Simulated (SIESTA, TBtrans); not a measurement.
# 21 atomic layers of ZnS(001), S-terminated, between Pd(100) leads (relaxed at zero bias, lead layers held): electron transport, part 3 of 4

Aim: how much does the transmission of 21 atomic layers of ZnS(001), S-terminated, between Pd(100) leads (relaxed at zero bias, lead layers held) hang on the level of theory, and what does each level cost? The current runs along the third cell vector; the first and last atoms are layers of the leads.

SIESTA 5.4.2 and TBtrans 5.4.2; PBE, numerical atomic orbitals (DZP), PseudoDojo norm-conserving files converted to PSML; other levels are named step by step (the session's first sound run).

So far. Step 3 (One principal layer of the lead): SIESTA lists orbital radii in bohr. The longest on the lead's atoms, 7.50 bohr, is 3.97 Å, so two such orbitals overlap up to 7.94 Å; the nearest atoms of layers two apart are 10.05 Å apart. The projectors of the pseudopotentials let the Hamiltonian reach a little farther than the overlap. Step 4 (The junction at zero bias, case PBE, DZP, periodic): This run is periodic; the leads' self-energies come in only at the next step.

In doubt: a PseudoDojo file used here is known to give poor structures and forces, which bears on pressures, cells, forces and phonons.

## Step 5: Transmission at zero bias, case PBE, DZP, periodic

This step: PBE, numerical atomic orbitals (DZP), PseudoDojo norm-conserving files converted to PSML; Hamiltonian of the periodic cell between leads' self-energies (TBtrans 5.4.2).

T(E) comes from the Green function of the saved Hamiltonian with both leads attached, energy by energy.

TBT.fdf reads:

```
TS.Voltage 0 eV
TBT.HS DEV.TSHS
%block TBT.k
  8 0 0 0.0
  0 8 0 0.0
  0 0 1 0.0
%endblock TBT.k
%block TBT.Contour.line
  from -1.02 eV to 1.02 eV
  delta 0.04 eV
  method mid-rule
%endblock TBT.Contour.line
TBT.T.Bulk true
TBT.DOS.Gf true
TBT.T.Eig 3
TBT.Elecs.Eta 0.0001 eV
%include DEV.fdf
```

Launch:

```sh
OMP_NUM_THREADS=1 mpirun -n 4 tbtrans TBT.fdf > periodic.tbt0.out
```

The program printed:

```text
[set-up: chosen lines alone; mixer, timer, moment and ruler lines and repeats of a warning are left out throughout]
                           *  WELCOME TO TBtrans  *
reinit: Reading from file TBT.fdf
reinit: System Label: DEV
tbt: Number of transport k-points = 34
tbt: Electronic temperature (reference)             =  300.0000 K
tbt: No applied bias
tbt:           >> Electrodes <<
tbt: >> Left
tbt:   Chemical shift                               =    0.000000 eV
tbt:   Electronic temperature                       =  300.000000 K
tbt:   Electrode self-energy imaginary Eta          =  0.1000E-03 eV
tbt: >> Right
tbt:   Chemical shift                               =    0.000000 eV
tbt:   Electronic temperature                       =  300.000000 K
tbt:   Electrode self-energy imaginary Eta          =  0.1000E-03 eV
ts:              >> TBtrans contour <<
 Left principal cell is perfect!
 Right principal cell is perfect!
Region (31): [A]-device
  [ 9 -- 39 ]
  [ 1 -- 8 ]
  [ 9 -- 14 ]
  [ 40 -- 47 ]
  [ 33 -- 39 ]
Region (7): [TRI] device region
tbt: [memory] sum of electrode and sparse: 14.921 MB
tbt: Estimated file size of DEV.TBT.nc: 5.519 MB
[...]
Currents (ensure entire Fermi function window):
Left -> Right, V [V] / I [A]:  0.00000     V /  0.00000     A
Left -> Right, V [V] / P [W]:  0.00000     V /  0.00000     W
```

Elapsed: 2.3 min, on 4 MPI ranks of Arm Neoverse V2, shared host; peak memory 0.25 GiB.

Numbers from this step:

* transmission at the Fermi level: 4.20e-5
* open channels of the lead: 3.509
* conductance: 4.28e-5 G₀
* conductance per area: 2.14e10 S/m²
* thermopower: -19.35 μV/K

One spin. Table of transmission by energy, zero at the Fermi level:

```csv
energy (eV),transmission
-1.000,1.6e-5
-0.920,1.4e-5
-0.880,1.3e-5
-0.800,1.2e-5
-0.720,1.1e-5
-0.640,1.0e-5
-0.600,1.0e-5
-0.520,1.1e-5
-0.440,1.3e-5
-0.360,1.5e-5
-0.320,1.7e-5
-0.240,2.0e-5
-0.160,2.6e-5
-0.120,3.0e-5
-0.040,4.0e-5
0.000,4.2e-5
0.040,4.6e-5
0.120,6.2e-5
0.160,7.8e-5
0.240,1.2e-4
0.320,2.2e-4
0.360,3.2e-4
0.440,7.6e-4
0.520,0.00241
0.600,0.0100
0.640,0.0153
0.720,0.0102
0.800,0.00669
0.880,0.00627
0.920,0.00674
1.000,0.00913
```

At the mean Fermi level; k in fractions of b1, b2. Transmission by k:

```csv
k1,k2,weight,t
-0.375,0,0.03125,2.97e-8
-0.25,0,0.03125,1.59e-7
-0.125,0,0.03125,7.61e-6
0,0,0.01562,0.002597
0.5,0,0.01562,4.29e-8
-0.375,0.125,0.03125,6.56e-11
-0.25,0.125,0.03125,1.47e-9
-0.125,0.125,0.03125,1.51e-5
0,0.125,0.03125,6.84e-6
0.125,0.125,0.03125,1.51e-5
0.25,0.125,0.03125,1.47e-9
0.375,0.125,0.03125,6.56e-11
0.5,0.125,0.03125,5.56e-11
-0.375,0.25,0.03125,1.15e-10
-0.25,0.25,0.03125,5.40e-9
-0.125,0.25,0.03125,1.29e-9
0,0.25,0.03125,1.70e-7
0.125,0.25,0.03125,1.29e-9
0.25,0.25,0.03125,5.40e-9
0.375,0.25,0.03125,1.15e-10
0.5,0.25,0.03125,6.08e-17
-0.375,0.375,0.03125,1.50e-8
-0.25,0.375,0.03125,1.28e-10
-0.125,0.375,0.03125,1.21e-10
0,0.375,0.03125,2.74e-8
0.125,0.375,0.03125,1.21e-10
0.25,0.375,0.03125,1.28e-10
0.375,0.375,0.03125,1.50e-8
0.5,0.375,0.03125,7.14e-14
-0.375,0.5,0.03125,9.11e-15
-0.25,0.5,0.03125,2.64e-13
-0.125,0.5,0.03125,6.99e-11
0,0.5,0.01562,4.19e-8
0.5,0.5,0.01562,5.11e-13
```

Mulliken DOS an atom, one spin over height of the atomic layer and energy from the Fermi level.

log10 of the mean of each cell in states/eV. Values, 12 rows by 16 columns:
```
 0.1 -1.4 -1.7 -2.2 -2.5 -2.8 -2.9 -2.9 -2.9 -2.8 -2.6 -2.4 -1.9 -1.4 -1.1 -1.0
-0.1 -1.4 -1.8 -2.3 -2.6 -2.7 -2.7 -2.7 -2.6 -2.6 -2.7 -2.4 -2.0 -1.4 -1.1 -1.0
 0.0 -1.3 -1.8 -2.2 -2.4 -2.5 -2.5 -2.5 -2.4 -2.4 -2.5 -2.4 -1.9 -1.4 -1.0 -1.0
 0.2 -1.1 -1.7 -2.2 -2.7 -3.1 -3.2 -3.3 -3.2 -3.1 -2.9 -2.4 -1.9 -1.2 -0.9 -0.9
 0.8 -0.5 -1.5 -2.1 -2.6 -3.1 -3.5 -3.7 -3.6 -3.3 -2.9 -2.3 -1.7 -0.7 -0.4 -0.5
 0.4 -0.6 -1.4 -2.0 -2.5 -3.1 -3.6 -3.8 -3.7 -3.3 -2.9 -2.2 -1.6 -0.8 -0.3  0.0
 0.6 -0.4 -1.2 -2.0 -2.5 -3.1 -3.7 -4.0 -3.8 -3.4 -2.9 -2.2 -1.5 -0.7  0.0  0.1
 0.5 -0.5 -1.3 -2.1 -2.6 -3.3 -3.8 -4.1 -4.0 -3.5 -3.0 -2.3 -1.5 -0.8 -0.1  0.1
 0.7 -0.7 -1.5 -2.3 -2.8 -3.4 -3.9 -4.2 -4.1 -3.7 -3.2 -2.4 -1.7 -1.0 -0.2  0.0
 0.8 -0.8 -1.5 -2.3 -2.8 -3.4 -4.0 -4.3 -4.1 -3.7 -3.2 -2.5 -1.8 -1.0 -0.2  0.0
 0.8 -0.9 -1.6 -2.3 -2.8 -3.4 -3.9 -4.2 -4.1 -3.6 -3.2 -2.5 -1.8 -1.1 -0.2 -0.1
 1.1 -0.8 -1.6 -2.3 -2.8 -3.3 -3.8 -4.1 -4.0 -3.6 -3.1 -2.5 -1.8 -1.1 -0.1  0.0
```
Columns: height of the atomic layer (Å) from 8.87 to 44.6 (not evenly spaced); rows upwards: energy from the Fermi level (eV) from -1 to 1.

One spin. Table of open channels of the lead by energy, zero at the Fermi level:

energy (eV), open channels of the lead and a bar from the least value:
```
   -1.000       4.49 ##########################
   -0.960       4.56 ##########################
   -0.880       4.43 #########################
   -0.840       4.25 ########################
   -0.800       4.25 ########################
   -0.720       4.62 ###########################
   -0.680       4.62 ###########################
   -0.640       4.62 ###########################
   -0.560       4.93 ##############################
   -0.520       4.37 #########################
   -0.440       4.50 ##########################
   -0.400       4.49 ##########################
   -0.360       4.43 #########################
   -0.280       4.62 ###########################
   -0.240       4.62 ###########################
   -0.200       4.99 ##############################
   -0.120       4.87 #############################
   -0.080       4.62 ###########################
   -0.040       3.68 ###################
    0.000       3.51 ##################
    0.040       3.01 ##############
    0.080       2.39 #########
    0.120       1.91 #####
    0.200       1.58 ###
    0.240       1.83 #####
    0.280       1.33 #
    0.360       1.26 
    0.400       1.27 
    0.440       1.27 
    0.520       1.27 
    0.560       1.27 
    0.640       1.27 
    0.680       1.27 
    0.720       1.27 
    0.800       1.27 
    0.840       1.27 
    0.880       1.27 
    0.960       1.51 ##
    1.000       1.51 ##
```

One spin; device region. Density of states, device against energy, zero at the Fermi level; read off at these points:

energy (eV), density of states, device (states/eV) and a bar:
```
   -1.000       25.2 #########
   -0.920       74.4 ##############################
   -0.880       28.2 ###########
   -0.800       28.4 ###########
   -0.720       20.3 #######
   -0.680       28.5 ###########
   -0.640       27.7 ##########
   -0.600       22.4 ########
   -0.520       22.5 ########
   -0.440       20.8 #######
   -0.360       23.7 #########
   -0.320       15.3 #####
   -0.240       22.1 ########
   -0.160       20.0 #######
   -0.120       22.5 ########
   -0.040       18.0 ######
    0.000       23.4 #########
    0.040       18.7 #######
    0.120       10.8 ###
    0.160        6.5 #
    0.240        6.6 #
    0.320       68.0 ###########################
    0.360       17.9 ######
    0.440        3.1 
    0.520        3.0 
    0.600        7.6 ##
    0.640        3.3 
    0.720        3.3 
    0.800        3.5 
    0.880        3.9 
    0.920        4.2 
    1.000        5.4 #
```

Table of eigenchannel transmission by energy, zero at the Fermi level:

```csv
energy (eV),channel 1,channel 2
-1.000,1.6e-5,3.6e-8
-0.960,1.5e-5,3.3e-8
-0.880,1.3e-5,2.4e-8
-0.840,1.2e-5,2.2e-8
-0.800,1.2e-5,2.1e-8
-0.720,1.1e-5,1.8e-8
-0.680,1.0e-5,1.7e-8
-0.640,1.0e-5,1.6e-8
-0.560,1.1e-5,1.2e-8
-0.520,1.1e-5,1.0e-8
-0.440,1.3e-5,5.8e-9
-0.400,1.4e-5,4.7e-9
-0.360,1.5e-5,4.1e-9
-0.280,1.8e-5,2.7e-9
-0.240,2.0e-5,2.1e-9
-0.200,2.3e-5,2.3e-9
-0.120,3.0e-5,1.7e-9
-0.080,3.4e-5,1.7e-9
-0.040,4.0e-5,1.6e-9
0.000,4.2e-5,1.6e-9
0.040,4.6e-5,1.5e-9
0.080,5.3e-5,1.6e-9
0.120,6.2e-5,1.6e-9
0.200,9.5e-5,1.7e-9
0.240,1.2e-4,1.8e-9
0.280,1.6e-4,1.9e-9
0.360,3.2e-4,2.2e-9
0.400,4.8e-4,2.4e-9
0.440,7.6e-4,2.6e-9
0.520,0.00241,3.2e-9
0.560,0.00489,3.5e-9
0.640,0.0153,4.4e-9
0.680,0.0139,4.9e-9
0.720,0.0102,5.6e-9
0.800,0.00669,7.4e-9
0.840,0.00623,8.6e-9
0.880,0.00627,1.0e-8
0.960,0.00767,1.4e-8
1.000,0.00913,1.7e-8
```

The conductance is 4.3e-5 G0. At the Fermi level one eigenchannel carries it, with T = 4.2e-5 (means over the transverse mesh). The thermopower is negative, since T(E) rises through the Fermi level. The layers next to the electrodes carry up to 29 times the density of states of their neighbours, as a mean over the energy window, which a clean join to the bulk electrodes would not give, so these densities of states aren't the junction's own. In two junctions of this kind that were run again with their own Hamiltonian in the electrode layers, the excess vanished and the conductance moved by 4 and 5 % (one of them with a smaller broadening too); single k-points can move more. A single transverse k-point gives 97 % of T at the Fermi level, so the value hangs on the mesh. By hand: With G0 = 2e²/h = 77.48 µS, G = 4.3e-5 × 77.48 µS = 0.00332 µS, a resistance of 301 MΩ a cell. Mott's formula S = −(π²k²T/3e) d ln T/dE has the factor 7.33 µV/K × eV at 300 K; T(−0.05 eV) = 3.87e-5 and T(+0.05 eV) = 4.74e-5 give a slope of 2.05 per eV and S ≈ -15.0 µV/K, against -19.4 from the full integral. Per area that is a resistance of 46.8 Ω µm². The largest transmission lies at normal incidence, 0.0026.

## Step 6: Self-consistent junction, 0 V, case basis SZP

This step: PBE, numerical atomic orbitals (SZP), PseudoDojo norm-conserving files converted to PSML; periodic run of the junction (SIESTA 5.4.2).

Changed here: basis SZP. A smaller basis is cheaper as a rule and a larger one more complete; the conductance shows what that is worth. The electrode was run again at this level first.

DEV.fdf reads:

```
SystemLabel DEV
NumberOfAtoms 47
NumberOfSpecies 3
%block ChemicalSpeciesLabel
  1 46 Pd
  2 16 S
  3 30 Zn
%endblock ChemicalSpeciesLabel
LatticeConstant 1.0 Ang
%block LatticeVectors
  3.940000 0.000000 0.000000
  0.000000 3.940000 0.000000
  0.000000 0.000000 53.483922
%endblock LatticeVectors
AtomicCoordinatesFormat Ang
%block AtomicCoordinatesAndAtomicSpecies
  0.000000 0.000000 0.985000 1
  1.970000 1.970000 0.985000 1
  1.970000 0.000000 2.955000 1
  0.000000 1.970000 2.955000 1
  0.000000 0.000000 4.925000 1
  1.970000 1.970000 4.925000 1
  1.970000 0.000000 6.895000 1
  0.000000 1.970000 6.895000 1
  0.000000 -0.000000 8.896108 1
  1.970000 1.970000 8.835474 1
  1.970000 0.000000 10.794529 1
  -0.000000 1.970000 10.942475 1
  0.000000 0.000000 12.374579 2
  1.970000 -0.000000 13.763826 3
  1.970000 1.970000 15.086623 2
  0.000000 1.970000 16.418044 3
  0.000000 0.000000 17.747608 2
  1.970000 0.000000 19.082841 3
  1.970000 1.970000 20.416687 2
  -0.000000 1.970000 21.752144 3
  -0.000000 -0.000000 23.086929 2
  1.970000 0.000000 24.422349 3
  1.970000 1.970000 25.757299 2
  -0.000000 1.970000 27.091997 3
  -0.000000 -0.000000 28.427472 2
  1.970000 0.000000 29.761908 3
  1.970000 1.970000 31.097945 2
  -0.000000 1.970000 32.431985 3
  0.000000 0.000000 33.768162 2
  1.970000 -0.000000 35.099031 3
  1.970000 1.970000 36.429043 2
  0.000000 1.970000 37.754614 3
  0.000000 -0.000000 39.141136 2
  1.970000 -0.000000 40.572130 1
  0.000000 1.970000 40.719494 1
  0.000000 0.000000 42.619701 1
  1.970000 1.970000 42.678623 1
  1.970000 0.000000 44.625762 1
  0.000000 1.970000 44.620437 1
  0.000000 0.000000 46.588922 1
  1.970000 1.970000 46.588922 1
  1.970000 0.000000 48.558922 1
  0.000000 1.970000 48.558922 1
  0.000000 0.000000 50.528922 1
  1.970000 1.970000 50.528922 1
  1.970000 0.000000 52.498922 1
  0.000000 1.970000 52.498922 1
%endblock AtomicCoordinatesAndAtomicSpecies
XC.Functional GGA
XC.Authors PBE
PAO.BasisSize SZP
PAO.EnergyShift 0.01 Ry
PAO.SplitNorm 0.15
Mesh.Cutoff 300 Ry
ElectronicTemperature 300 K
Spin non-polarized
MaxSCFIterations 200
SCF.MustConverge true
SCF.DM.Tolerance 0.0001
SCF.H.Tolerance 0.001 eV
SCF.Mixer.Method Pulay
SCF.Mixer.Weight 0.05
SCF.Mixer.History 10
WriteMullikenPop 1
%block kgrid.MonkhorstPack
  6 0 0 0.0
  0 6 0 0.0
  0 0 2 0.0
%endblock kgrid.MonkhorstPack
%block TS.Elecs
  Left
  Right
%endblock TS.Elecs
%block TS.Elec.Left
  HS ELEC.TSHS
  DM-init bulk
  chemical-potential Left
  semi-inf-direction -A3
  electrode-position 1
  bulk true
  Eta 0.0001 eV
  Out-of-core true
  tbt.Out-of-core false
%endblock TS.Elec.Left
%block TS.Elec.Right
  HS ELEC.TSHS
  DM-init bulk
  chemical-potential Right
  semi-inf-direction +A3
  electrode-position end -1
  bulk true
  Eta 0.0001 eV
  Out-of-core true
  tbt.Out-of-core false
%endblock TS.Elec.Right
%block TS.ChemPots
  Left
  Right
%endblock TS.ChemPots
%block TS.ChemPot.Left
  mu V/2
  contour.eq
    begin
      C-Left
      T-Left
    end
%endblock TS.ChemPot.Left
%block TS.Contour.C-Left
  part circle
  from -150.0 eV + V/2 to -10 kT + V/2
  points 40
  method g-legendre
%endblock TS.Contour.C-Left
%block TS.Contour.T-Left
  part tail
  from prev to inf
  points 10
  method g-fermi
%endblock TS.Contour.T-Left
%block TS.ChemPot.Right
  mu -V/2
  contour.eq
    begin
      C-Right
      T-Right
    end
%endblock TS.ChemPot.Right
%block TS.Contour.C-Right
  part circle
  from -150.0 eV - V/2 to -10 kT - V/2
  points 40
  method g-legendre
%endblock TS.Contour.C-Right
%block TS.Contour.T-Right
  part tail
  from prev to inf
  points 10
  method g-fermi
%endblock TS.Contour.T-Right
TS.Elecs.Neglect.Principal true
TS.Contours.Eq.Pole 2.5 eV
%block TS.Contours.nEq
  neq
%endblock TS.Contours.nEq
%block TS.Contour.nEq.neq
  part line
  from -|V|/2 - 5 kT to |V|/2 + 5 kT
  delta 0.02 eV
  method mid-rule
%endblock TS.Contour.nEq.neq
Diag.ParallelOverK true
SaveElectrostaticPotential true
DM.UseSaveDM true
SolutionMethod diagon
TS.HS.Save true
```

Launch:

```sh
OMP_NUM_THREADS=1 mpirun -n 4 siesta DEV.fdf > szp.scf0.out
```

The program printed:

```text
[...]
initatomlists: Number of atoms, orbitals, and projectors:     47   567   846
siesta: k-grid: Number of k-points = 46
Attempting to read DM from file... Failed...
InitMesh: MESH = 48 x 48 x 576 = 1327104
[...]
iscf     Eharris(eV)        E_KS(eV)     FreeEng(eV)     dDmax    Ef(eV) dHmax(eV)
[...]
scf:   59  -155990.452951  -155990.452953  -155990.632298  0.000023 -3.684594  0.001959
   scf:   60  -155990.452956  -155990.452955  -155990.632298  0.000024 -3.684494  0.002308
   scf:   61  -155990.452951  -155990.452953  -155990.632298  0.000016 -3.684573  0.001214
   scf:   62  -155990.452955  -155990.452954  -155990.632298  0.000010 -3.684532  0.000558
[...]
SCF Convergence by DM+H criterion
max |DM_out - DM_in|         :     0.0000098825
max |H_out - H_in|      (eV) :     0.0005580744
SCF cycle converged after 62 iterations
siesta:         Total = -155990.452954
siesta:         Fermi =      -3.684532
Job completed
```

Wall time 9.9 min (4 MPI ranks); peak memory 1.4 GiB.

Numbers from this step:

```yaml
free_energy: -155990.6323 eV
fermi_energy: -3.685 eV
orbitals: 567
lead_step: 0.005050 eV
```

Counted from each run's Fermi level, the end layer's on-site energies lie 0.0051 eV from those of the bulk electrode, a small step on average. The largest force on an atom between the electrode layers is 0.43 eV/Å.

(Part 3 of 4 ends here.)

[Logs are printed without paths, hosts, clocks, repeated set-up lines and the standing remarks that a program may print on its own settings, such as how far it seeks lower states.]

[Hosts, paths, dates, database ids (printed as entryN), source tags and the programs' standing remarks are cut or masked in the printed files.]

[The hand estimate by Mott's formula is printed only where it lies within 25 % of the full integral.]
